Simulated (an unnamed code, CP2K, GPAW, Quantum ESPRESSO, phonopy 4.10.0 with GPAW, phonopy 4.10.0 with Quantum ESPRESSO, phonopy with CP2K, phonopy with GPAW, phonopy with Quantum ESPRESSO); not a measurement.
## SiTe2 (P-3m1): frozen phonons in the unit cell

Wanted: relaxed cell and Γ modes of SiTe2 (P-3m1), from more than one program.

Program: Quantum ESPRESSO 7.5. Level of theory: DFT LDA, plane waves, GBRV ultrasoft pseudopotentials (first level). Results are calculated unless marked as measured.

Most raw output is cut from this account.

### Step 1. The structure

The cell holds 3 atoms: 1 Si and 2 Te. Its edges and angles: a = 3.680 Å, b = 3.680 Å, c = 20.000 Å, α = 90.0°, β = 90.0°, γ = 120.0°. Vacuum lies along c.

### Step 2. A first look

A cheap run with smearing and empty bands tells whether the crystal has a gap, which sets the smearing width and the k meshes later on.

This step: DFT LDA, scalar-relativistic, plane waves, PAW; PAW set soft_1 (unnamed code).

input.yaml reads:

```yaml
crystal:
  lattice:
    - [3.68, 0.0, 0.0]
    - [-1.84, 3.18697, 0.0]
    - [0.0, 0.0, 20.0]
  atoms:
    - { symbol: Si, position: [0.0, 0.0, 0.5] }
    - { symbol: Te, position: [0.333333, 0.666667, 0.5828] }
    - { symbol: Te, position: [0.666667, 0.333333, 0.4172] }
kpoints:
  mp_grid: { grid: [6, 6, 1] }
hamiltonian:
  xc: lda
  pseudopotentials: { kind: paw, paw: { folder: soft_1 }, xc_functional: pbe }
scf:
  occupations: { method: gaussian, width: 0.1 }
output:
  forces: true
  stress: true
  eigenvalues: true
```

Run with:

```bash
dft run input.yaml --threads 2 --pin off --max-ram 5120MiB --backend cpu --events-out ev --progress --plain --runs-dir out
```

Run time: 1.3 s. Hardware: 2 threads of Intel Xeon at 2.60GHz (Ice Lake), shared host; peak memory 0.46 GiB; 2.3 s of CPU time.

Worked out from the results:

- gap on the k-mesh: 0 eV
- area per atom: 3.909 Å²

No gap opens on this mesh, so smearing is kept.

### Step 3. Relaxing the cell, Quantum ESPRESSO LDA

A level has its own equilibrium cell, which is sought here; levels that aren't relaxed below take the first one's cell. Plane waves with GBRV ultrasoft potentials: the basis doesn't move with the atoms and converges with the cutoff.

This step: DFT LDA, plane waves, GBRV ultrasoft pseudopotentials (Quantum ESPRESSO 7.5).

relax.py reads:

```python
import os
import numpy as np
from ase.io import read, write
from ase.calculators.espresso import Espresso, EspressoProfile
from ase.constraints import FixSymmetry
from ase.optimize import BFGS
from ase.filters import FrechetCellFilter

def calculator(label):
    return Espresso(profile=EspressoProfile(command='mpirun -n 2 pw.x -nk 2', pseudo_dir=os.path.abspath('pseudo')), directory=label,
                    pseudopotentials={'Si': 'Si.upf', 'Te': 'Te.upf'}, kpts=(15, 15, 1),
                    input_data=dict(ecutwfc=54.0, ecutrho=324.0, occupations='smearing', smearing='fd', degauss=0.00735, conv_thr=1e-10,
                                    mixing_beta=0.7, electron_maxstep=200, tprnfor=True, tstress=True))

atoms = read('POSCAR')
atoms.set_constraint(FixSymmetry(atoms, symprec=1e-3))
atoms.calc = calculator('relax')
opt = BFGS(FrechetCellFilter(atoms, mask=[1, 1, 0, 0, 0, 1]), trajectory='relax.traj')
if not opt.run(fmax=0.002, steps=80):
    raise RuntimeError('relaxation not converged')
print('cell', atoms.cell.cellpar().round(4), 'volume per atom', round(atoms.get_volume() / len(atoms), 4))
```

POSCAR reads:

```
Si Te
 1.0000000000000000
     3.6800000000000002    0.0000000000000000    0.0000000000000000
    -1.8400000000000001    3.1869700000000001    0.0000000000000000
     0.0000000000000000    0.0000000000000000   20.0000000000000000
 Si  Te 
   1   2
Direct
  0.0000000000000000  0.0000000000000000  0.5000000000000000
  0.3333329999999999  0.6666669999999999  0.5828000000000000
  0.6666670000000000  0.3333330000000000  0.4172000000000001
```

Run with:

```bash
python relax.py
```

Step by step:

```csv
step,energy less that of the first step (eV),largest force (eV/Å),volume (Å³)
1,0.0000,0.3152,234.56
2,-0.0036,0.2815,234.97
3,-0.0193,0.0596,239.05
4,-0.0196,0.0312,238.97
5,-0.0198,0.0059,239.18
6,-0.0199,0.0056,239.59
7,-0.0199,0.0025,239.76
8,-0.0199,0.0003,239.78
```

```csv
cell as run,before,after,change
a (Å),3.680,3.721,+1.1 %
b (Å),3.680,3.721,+1.1 %
```

The atoms that moved most (Å, along periodic axes as changes of fractional coordinates times the final cell, across vacuum about the mean position):

```csv
atom,dx,dy,dz,length
Te2,0.000,0.000,-0.043,0.043
Te3,0.000,0.000,0.043,0.043
```

Final coordinates:

```
Si Te
1.0
     3.72074    0.00000    0.00000
    -1.86037    3.22225    0.00000
     0.00000    0.00000   20.00000
Si Te
1 2
Direct
  0.00000 0.00000 0.50000
  0.33333 0.66667 0.58067
  0.66667 0.33333 0.41933
```

Numbers from this step:

```
area per atom : 3.996 Å²
```

The cutoff is raised for this step, since the stress converges more slowly than the forces and a low one would shrink the cell.

### Step 4. Displaced cells, Quantum ESPRESSO LDA (own cell)

At the zone centre all cells move alike, so single atoms of the unit cell are moved, by 0.02 Å along the few directions that symmetry leaves unlike. In this tall cell the chosen directions point almost along c, so the in-plane shifts are only some thousandths of an Å and the in-plane and shear modes carry more noise.

forces.py reads:

```python
import os
import numpy as np
from ase.io import read, write
from ase.calculators.espresso import Espresso, EspressoProfile
from glob import glob

def calculator(label):
    return Espresso(profile=EspressoProfile(command='mpirun -n 2 pw.x -nk 2', pseudo_dir=os.path.abspath('pseudo')), directory=label,
                    pseudopotentials={'Si': 'Si.upf', 'Te': 'Te.upf'}, kpts=(15, 15, 1),
                    input_data=dict(ecutwfc=40.0, ecutrho=240.0, occupations='smearing', smearing='fd', degauss=0.00735, conv_thr=1e-10,
                                    mixing_beta=0.7, electron_maxstep=200, tprnfor=True, tstress=False))

forces = []
for name in sorted(glob('POSCAR-*')):
    atoms = read(name, format='vasp')
    atoms.calc = calculator(name.replace('POSCAR', 'disp'))
    forces.append(atoms.get_forces())
    print(name, 'energy', round(atoms.get_potential_energy(), 6), 'eV  largest force', round(float(abs(forces[-1]).max()), 5), 'eV/A', flush=True)
np.save('forces.npy', np.array(forces))
```

POSCAR reads:

```
Si Te
 1.0000000000000000
     3.7207391107075098    0.0000000000000000    0.0000000000000000
    -1.8603695803537554    3.2222545762932673    0.0000000000000000
     0.0000000000000000    0.0000000000000000   20.0000000000000000
 Si  Te 
   1   2
Direct
  0.0000000000000000  0.0000000000000000  0.5000000000000000
  0.3333333333333333  0.6666666666666666  0.5806707000000000
  0.6666666666666666  0.3333333333333333  0.4193293000000001
```

displace.py reads:

```python
import phonopy
from phonopy.interface.calculator import read_crystal_structure, write_supercells_with_displacements

cell, info = read_crystal_structure('POSCAR', interface_mode='vasp')
ph = phonopy.Phonopy(cell, supercell_matrix=[1, 1, 1], primitive_matrix='P')
ph.generate_displacements(distance=0.02)
write_supercells_with_displacements('vasp', ph.supercell, ph.supercells_with_displacements)
ph.save('phonopy_disp.yaml')
print(len(ph.supercells_with_displacements), 'displaced supercells of', len(ph.supercell), 'atoms')
```

Run with:

```bash
python displace.py
python forces.py
```

The largest force components lie between 0.14 and 0.17 eV/Å. The forces are taken at 40 Ry, well under the cutoff of the relaxation, so they carry a larger basis error.

### Step 5. Force constants by phonopy, Quantum ESPRESSO LDA (own cell)

Forces over shifts give the constants, symmetry fills in the rest, and the drift of the forces is removed so that the acoustic modes vanish at Γ.

phonons.py reads:

```python
import numpy as np
import phonopy

ph = phonopy.load('phonopy_disp.yaml', produce_fc=False, is_nac=False)
f = np.load('forces.npy')
ph.forces = f - f.mean(axis=1, keepdims=True)
ph.produce_force_constants()
ph.symmetrize_force_constants()
ph.run_qpoints([[0, 0, 0]])
print('THz', np.round(ph.qpoints.frequencies[0], 3))
ph.set_irreps([0, 0, 0], degeneracy_tolerance=0.05)
ph.show_irreps()
```

Run with:

```bash
python phonons.py
```

Numbers from this step:

- highest optical zone-centre mode (no LO-TO term): 306.2 cm⁻¹
- lowest optical zone-centre mode: 84.7 cm⁻¹

No LO-TO term; unit eigenvectors of the mass-weighted matrix. The modes at Γ (shares of kinetic energy by element, %):

```csv
mode,frequency (cm⁻¹),Si %,Te %
1,0.0,10,90
2,0.0,10,90
3,0.0,10,90
4,84.7,0,100
5,84.7,0,100
6,148.1,0,100
7,213.1,90,10
8,213.1,90,10
9,306.2,90,10
```

Displacements in mode 5 (84.7 cm⁻¹), the largest set to 1:
```
Si1  0.00  0.00  0.00
Te2  0.01 -1.00  0.00
Te3 -0.01  1.00  0.00
```

Displacements in mode 7 (213.1 cm⁻¹), the largest set to 1:
```
Si1  0.04  1.00  0.00
Te2  0.00 -0.11  0.00
Te3  0.00 -0.11  0.00
```

The lowest optical mode at Γ lies at 85 cm⁻¹.

### Step 6. Relaxing the cell, GPAW LDA

A level has its own equilibrium cell, which is sought here; levels that aren't relaxed below take the first one's cell. Plane waves don't move with the atoms and converge with the cutoff; the PAW setups add fixed atomic parts.

This step: DFT LDA, scalar-relativistic, plane waves, GPAW PAW setups (GPAW 26.7.0).

relax.py reads:

```python
import os
import numpy as np
from ase.io import read, write
from gpaw import GPAW, PW, FermiDirac
from ase.constraints import FixSymmetry
from ase.optimize import BFGS
from ase.filters import FrechetCellFilter

def calculator(label):
    return GPAW(mode=PW(650), xc='LDA', kpts={'size': (15, 15, 1), 'gamma': True}, occupations=FermiDirac(0.1),
                convergence={'forces': 1e-4, 'density': 1e-7}, maxiter=200, txt=label + '.txt')

atoms = read('POSCAR')
atoms.set_constraint(FixSymmetry(atoms, symprec=1e-3))
atoms.calc = calculator('relax')
opt = BFGS(FrechetCellFilter(atoms, mask=[1, 1, 0, 0, 0, 1]), trajectory='relax.traj')
if not opt.run(fmax=0.002, steps=80):
    raise RuntimeError('relaxation not converged')
print('cell', atoms.cell.cellpar().round(4), 'volume per atom', round(atoms.get_volume() / len(atoms), 4))
```

POSCAR is that of step 4.

Run with:

```bash
mpirun -n 2 gpaw python relax.py
```

The steps of the relaxation:

```csv
step,energy less that of the first step (eV),largest force (eV/Å),volume (Å³)
1,0.0000,0.0676,239.78
2,-0.0003,0.0541,239.59
3,-0.0009,0.0079,238.69
4,-0.0009,0.0066,238.68
5,-0.0009,0.0006,238.58
```

```csv
cell as run,before,after,change
a (Å),3.721,3.711,-0.3 %
b (Å),3.721,3.711,-0.3 %
```

The relaxed structure:

```xyz
3
Lattice="3.7114 0.0000 0.0000 -1.8557 3.2142 0.0000 0.0000 0.0000 20.0000" Properties=species:S:1:pos:R:3
Si    0.0000    0.0000   10.0000
Te    0.0000    2.1428   11.6092
Te    1.8557    1.0714    8.3908
```

Numbers from this step:

```
area per atom : 3.976 Å²
```

The cutoff is raised for this step, since the stress converges more slowly than the forces and a low one would shrink the cell.

### Step 7. Displaced cells, GPAW LDA (own cell)

In this tall cell the chosen directions point almost along c, so the in-plane shifts are only some thousandths of an Å and the in-plane and shear modes carry more noise.

forces.py reads:

```python
import os
import numpy as np
from ase.io import read, write
from gpaw import GPAW, PW, FermiDirac
from glob import glob
from ase.parallel import parprint, world

def calculator(label):
    return GPAW(mode=PW(500), xc='LDA', kpts={'size': (15, 15, 1), 'gamma': True}, occupations=FermiDirac(0.1),
                convergence={'forces': 1e-4, 'density': 1e-7}, maxiter=200, txt=label + '.txt')

forces = []
for name in sorted(glob('POSCAR-*')):
    atoms = read(name, format='vasp')
    atoms.calc = calculator(name.replace('POSCAR', 'disp'))
    forces.append(atoms.get_forces())
    parprint(name, 'energy', round(atoms.get_potential_energy(), 6), 'eV  largest force', round(float(abs(forces[-1]).max()), 5), 'eV/A', flush=True)
if world.rank == 0:
    np.save('forces.npy', np.array(forces))
```

POSCAR reads:

```
Si Te
 1.0000000000000000
     3.7114198398899618    0.0000000000000000    0.0000000000000000
    -1.8557099199449807    3.2141838654542800    0.0000000000000000
     0.0000000000000000    0.0000000000000000   20.0000000000000000
 Si  Te 
   1   2
Direct
  0.0000000000000000  0.0000000000000000  0.5000000000000000
  0.3333333333333333  0.6666666666666665  0.5804579000000000
  0.6666666666666667  0.3333333333333333  0.4195421000000000
```

displace.py is that of step 4.

Run with:

```bash
python displace.py
mpirun -n 2 gpaw python forces.py
```

Numbers from this step:

```
net force left over, by displaced cell : 0, 0, 0 eV/Å
```

The largest force components lie between 0.14 and 0.17 eV/Å.

### Step 8. Force constants by phonopy, GPAW LDA (own cell)

phonons.py is that of step 5.

Run with:

```bash
python phonons.py
```

Worked out from the results:

| Quantity | Value |
| --- | --- |
| highest optical zone-centre mode (no LO-TO term) | 308.8 cm⁻¹ |
| lowest optical zone-centre mode | 84.21 cm⁻¹ |

No LO-TO term; unit eigenvectors of the mass-weighted matrix. Modes at Γ, with each element's share of the kinetic energy:

```csv
mode,frequency (cm⁻¹),Si %,Te %
1,0.0,10,90
2,0.0,10,90
3,0.0,10,90
4,84.2,0,100
5,84.2,0,100
6,148.4,0,100
7,213.4,90,10
8,213.4,90,10
9,308.8,90,10
```

The highest optical mode goes from 306.2 cm⁻¹ in the first level to 308.8 cm⁻¹, in a cell 0.5 % smaller, which alone would push it that way.

### Step 9. Side by side: Quantum ESPRESSO LDA GBRV ultrasoft 40 (own cell) and GPAW LDA 500 (own cell)

Modes are matched by rank at each shared wavevector, so modes of unlike symmetry can be paired where their order differs.

Worked out from the results:

```
root-mean-square difference : 1.11 cm⁻¹
largest difference          : 2.57 cm⁻¹
```

Mode numbers are those of the first run; the acoustic modes at Γ are left out. Frequencies side by side, by row:

```csv
q (reciprocal lattice),mode,Quantum ESPRESSO LDA GBRV ultrasoft 40 (own cell) (cm⁻¹),GPAW LDA 500 (own cell) (cm⁻¹)
0 0 0,4,84.7,84.21
0 0 0,5,84.7,84.21
0 0 0,6,148.1,148.4
0 0 0,7,213.1,213.4
0 0 0,8,213.1,213.4
0 0 0,9,306.2,308.8
```

The largest difference on the solved modes is 2.6 cm⁻¹, 0.84 % of the first level's highest frequency.

### Step 10. Relaxing the atoms, CP2K LDA DZVP-MOLOPT-SR-GTH

The cell is kept, and the atoms are brought to rest at this level, so that the force constants belong to its own geometry. Gaussian orbitals (DZVP-MOLOPT-SR-GTH) carry the states and a plane-wave grid the density; both limit the forces.

This step: DFT LDA, Gaussian and plane waves, DZVP-MOLOPT-SR-GTH basis, GTH pseudopotentials (CP2K 2026.2).

relax.py reads:

```python
import os
import numpy as np
from ase.io import read, write
from ase.units import Rydberg
from ase.calculators.cp2k import CP2K
from ase.constraints import FixSymmetry
from ase.optimize import BFGS

INP = '''&FORCE_EVAL
 &DFT
  &XC
   &XC_FUNCTIONAL PADE
   &END
  &END
  &MGRID
   REL_CUTOFF 60
  &END
  &QS
   EPS_DEFAULT 1E-12
  &END
  &KPOINTS
   SCHEME MONKHORST-PACK 15 15 1
   GAMMA_CENTERED T
  &END
  &SCF
   EPS_SCF 2E-8
   SCF_GUESS ATOMIC
   ADDED_MOS 8
   &DIAGONALIZATION
   &END
   &MIXING
    METHOD BROYDEN_MIXING
    ALPHA 0.2
    NBUFFER 10
   &END
   &SMEAR
    METHOD FERMI_DIRAC
    ELECTRONIC_TEMPERATURE 1160
   &END
  &END
 &END
&END'''

def calculator(label):
    return CP2K(command='mpirun -n 2 cp2k.psmp -s', label=label, xc=None, basis_set='DZVP-MOLOPT-SR-GTH', basis_set_file='BASIS_MOLOPT',
                potential_file='GTH_POTENTIALS', pseudo_potential='GTH-PADE', cutoff=800 * Rydberg, max_scf=200,
                stress_tensor=False, print_level='MEDIUM', inp=INP)

atoms = read('POSCAR')
atoms.set_constraint(FixSymmetry(atoms, symprec=1e-3))
atoms.calc = calculator('relax')
opt = BFGS(atoms, trajectory='relax.traj')
if not opt.run(fmax=0.002, steps=80):
    raise RuntimeError('relaxation not converged')
print('cell', atoms.cell.cellpar().round(4), 'volume per atom', round(atoms.get_volume() / len(atoms), 4))
```

POSCAR reads:

```
Si Te
 1.0000000000000000
     3.7207391107075098    0.0000000000000000    0.0000000000000000
    -1.8603695803537554    3.2222545762932673    0.0000000000000000
     0.0000000000000000    0.0000000000000000   20.0000000000000000
 Si  Te 
   1   2
Direct
  0.0000000000000000  0.0000000000000000  0.5000000000000000
  0.3333333333333333  0.6666666666666666  0.5806707000000000
  0.6666666666666666  0.3333333333333333  0.4193293000000001
```

Run with:

```bash
python relax.py
```

No atom moved by 0.005 Å in the relaxation.

Worked out from the results:

```yaml
area_per_atom: 3.996 Å²
```

The free energy falls by 0.0 meV an atom, and the optimiser's largest gradient ends at 4.9e-5 eV/Å.

(Part 1 of 2 ends here.)

[Host names and launcher messages were left out of these logs when they were recorded.]

[Logs are printed without paths, hosts, clocks, repeated set-up lines and the standing remarks that a program may print on its own settings, such as how far it seeks lower states.]

[Hosts, paths, dates, database ids (printed as entryN), source tags and the programs' standing remarks are cut or masked in the printed files.]
